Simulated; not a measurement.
# Dielectric response of Na2S (111) films, part 3 of 3

Wanted: ε of antifluorite Na2S (111) by finite fields on slabs, and the band edges against the vacuum where run.

Plane-wave DFT, PBE, built-in PAW (set soft_1); PAW set soft_1 (the session's first sound run).

So far. Step 22 (Response with the atoms relaxed, 15 atoms, units 5): The induced dipole is that of a conductor 17.52 Å thick. Step 25 (The bulk crystal): The gap is 2.49 eV.

**26. Band edges against the vacuum, levels PBE**

This step: plane-wave DFT, PBE, built-in PAW (set soft_1); band edges against the vacuum, bulk levels by PBE; PAW set soft_1.

System of this step: Na2S (111), 5 units. The cell holds 15 atoms: 10 Na and 5 S. Cell: a = 4.624 Å, b = 4.624 Å, c = 34.991 Å, α = 90.0°, β = 90.0°, γ = 120.0°. It derives from Na2S (antifluorite Na2S). Vacuum lies along c.

The averaged potential in the middle of the thickest slab ties the bulk's levels to the vacuum level.

Input file align.yaml:

```yaml
surface:
  bulk: { run: bulk.run }
  slab: { run: rel5.run, axis: 3 }
  face: plus
  period: 3.77587
```

On the command line:

```console
> dft align-bands align.yaml -- --threads 4 --pin off
```

Elapsed: 0.06 s, on 4 threads of Arm Neoverse V1, shared host.

Numbers from this step:

```yaml
ionisation_energy: 3.988 eV
electron_affinity: 1.499 eV
slab_level_shift: -0.02658 eV
```

Check by hand: ionisation energy less affinity, 3.99 − (1.50) = 2.49 eV, is the bulk gap at this level.

The program warns that the averaged potential varies by 0.04 eV in the slab's middle, which these edges carry as an error.

**27. The bulk with HSE06**

This step: plane-wave DFT, HSE06, built-in PAW (set soft_1); PAW set soft_1.

System of this step: antifluorite Na2S. It takes space group Fm-3m (No. 225, cubic). Conventional cell: a = 6.540 Å, b = 6.540 Å, c = 6.540 Å, α = 90.00°, β = 90.00°, γ = 90.00°. Nearest to S lie 8 Na at 2.83 Å. Na has 4 S at 2.83 Å nearest. Farther neighbours and most contacts between anions are not listed.

A hybrid functional removes part of the gap error, and is affordable in the small bulk cell.

Input file input.yaml:

```yaml
crystal:
  lattice:
    - [0.0, 3.27, 3.27]
    - [3.27, 0.0, 3.27]
    - [3.27, 3.27, 0.0]
  atoms:
    - { symbol: S, position: [0.0, 0.0, 0.0] }
    - { symbol: Na, position: [0.25, 0.25, 0.25] }
    - { symbol: Na, position: [0.75, 0.75, 0.75] }
kpoints:
  mp_grid: { grid: [6, 6, 6] }
hamiltonian:
  xc: hse06
  pseudopotentials: { kind: paw, paw: { folder: soft_1 } }
scf:
  occupations: { method: fixed }
  convergence: { dr2_threshold: 1.0e-08 }
output:
  eigenvalues: true
checkpoint:
  write: bulk-hse.run
  compress: false
  write_wavefunctions: false
```

On the command line:

```console
> dft run input.yaml --threads 4 --pin off --max-ram 8192MiB --backend cpu --events-out ev --progress --plain --runs-dir out
```

Elapsed: 8.7 s, on 4 threads; peak memory 1.4 GiB.

This step gave:

```
gap on the k-mesh : 3.478 eV
```

The gap is 3.48 eV.

**28. Band edges against the vacuum, levels HSE06**

This step: plane-wave DFT, PBE, built-in PAW (set soft_1); band edges against the vacuum, bulk levels by HSE06; PAW set soft_1.

System of this step: Na2S (111), 5 units. The cell holds 15 atoms: 10 Na and 5 S. Cell: a = 4.624 Å, b = 4.624 Å, c = 34.991 Å, α = 90.0°, β = 90.0°, γ = 120.0°. It derives from Na2S (antifluorite Na2S). Vacuum lies along c.

The same line-up with the hybrid's levels.

Input file align.yaml:

```yaml
surface:
  bulk: { run: bulk.run, levels_from: { run: bulk-hse.run } }
  slab: { run: rel5.run, axis: 3 }
  face: plus
  period: 3.77587
```

On the command line:

```console
> dft align-bands align.yaml -- --threads 4 --pin off
```

It took 0.08 s on 4 threads.

This step gave:

* ionisation energy: 4.708 eV
* electron affinity: 1.230 eV

Check by hand: ionisation energy less affinity, 4.71 − (1.23) = 3.48 eV, is the bulk gap at this level.

The program warns that the averaged potential varies by 0.04 eV in the slab's middle, which these edges carry as an error.

**29. Varying the input**

This step: plane-wave DFT, PBE, built-in PAW.

System of this step: Na2S (111), 2 units. The cell holds 6 atoms: 4 Na and 2 S. Its edges and angles: a = 4.624 Å, b = 4.624 Å, c = 23.664 Å, α = 90.0°, β = 90.0°, γ = 120.0°. It derives from Na2S (antifluorite Na2S). Vacuum lies along c.

An input spoilt on purpose, to show how the run answers: it repeats the earlier run at 0.1 V/Å, 2 units with kpoints.mp_grid.kspacing to 0.3, and scf.max_iter set to 80.

Input file input.yaml:

```yaml
crystal:
  lattice:
    - [4.6244783498, -2.9e-09, 0.0]
    - [-2.3122391724, 4.0049157316, 0.0]
    - [0.0, 0.0, 23.6638061408]
  atoms:
    - { symbol: Na, position: [0.6666666667, 0.3333333333, 0.38328341] }
    - { symbol: S, position: [0.3333333333, 0.6666666667, 0.41869218] }
    - { symbol: Na, position: [0.0, 0.0, 0.46083405] }
    - { symbol: Na, position: [0.3333333333, 0.6666666667, 0.5391659494] }
    - { symbol: S, position: [0.0, 0.0, 0.5813078215] }
    - { symbol: Na, position: [0.6666666667, 0.3333333333, 0.6167165891] }
kpoints:
  mp_grid: { grid: [6, 6, 1], kspacing: 0.3 }
hamiltonian:
  xc: pbe
  pseudopotentials: { kind: paw, paw: { folder: soft_1 } }
scf:
  occupations: { method: fixed }
  convergence: { dr2_threshold: 1.0e-10 }
  max_iter: 80
efield:
  axis: 3
  dipole_correction: true
  ramp_position: 0.97
  ramp_width: 0.06
  amplitude: 0.1
output:
  write_potential: true
  write_density: true
  volumetric_format: npy
```

On the command line:

```console
> dft run input.yaml --threads 4 --pin off --max-ram 8192MiB --backend cpu --events-out ev --progress --plain --runs-dir out
```

The job ended after 0.05 s (4 threads; peak memory 0.058 GiB).

The program refused the input before any cycle.

The program's message: “Error: invalid value for `kpoints.mp_grid.kspacing`: mutually exclusive with `grid` — set one or the other”

The fault put into the input: a mesh and a spacing both set.

**30. Varying the input**

This step: plane-wave DFT, PBE, built-in PAW (set soft_1).

An input spoilt on purpose, to show how the run answers: it repeats the earlier run at 0.1 V/Å, 2 units with efield.axis from 3 to 1, and scf.max_iter set to 100.

input.yaml, as its differences from that of step 29:

```diff
@@ -13,3 +13,3 @@
 kpoints:
-  mp_grid: { grid: [6, 6, 1], kspacing: 0.3 }
+  mp_grid: { grid: [6, 6, 1] }
 hamiltonian:
@@ -20,5 +20,5 @@
   convergence: { dr2_threshold: 1.0e-10 }
-  max_iter: 80
+  max_iter: 100
 efield:
-  axis: 3
+  axis: 1
   dipole_correction: true
```

Run time: 0.44 s. Hardware: 4 threads; peak memory 0.33 GiB.

The program refused the input before any cycle.

The program's message: “Error: efield: ion 2 (Na) at fractional coordinate 0.0000 along the field axis lies inside the sawtooth ramp with 2 of the planes that the density is read on at each end, [0.9075, 0.0925] — the ramp m …”

The fault put into the input: the field along an axis without vacuum.

**31. What came out**

```
electronic ε from the thickness series : 3.49
static ε from the thickness series     : 7.11
local electronic ε, middle of 5 units  : 3.49
ionisation energy, levels by PBE       : 3.99 eV
electron affinity, levels by PBE       : 1.50 eV
ionisation energy, levels by HSE06     : 4.71 eV
electron affinity, levels by HSE06     : 1.23 eV
```

The films give an electronic ε of 3.49 and a static ε of 7.11. The slope of the series and the field inside the thickest film give 3.49 and 3.49, in agreement. Ions raise ε from 3.49 to 7.11. HSE06 levels deepen the valence edge by 0.72 eV on the same PBE surface dipole. The alignment warns that the averaged potential still varies by 0.04 eV in the slab's middle, which the band edges carry as an error. The in-plane lattice constants are held at typed bulk values. Semilocal functionals tend to overestimate the electronic ε a little.

[Logs are printed without paths, hosts, clocks, repeated set-up lines and the standing remarks that a program may print on its own settings, such as how far it seeks lower states.]

[Hosts, paths, dates, database ids (printed as entryN), source tags and the programs' standing remarks are cut or masked in the printed files.]

[Maps of the electrostatic potential energy from the program leave out the sawtooth potential of an applied field or a dipole correction, so their vacuum need not be flat; planar profiles and work functions include it.]
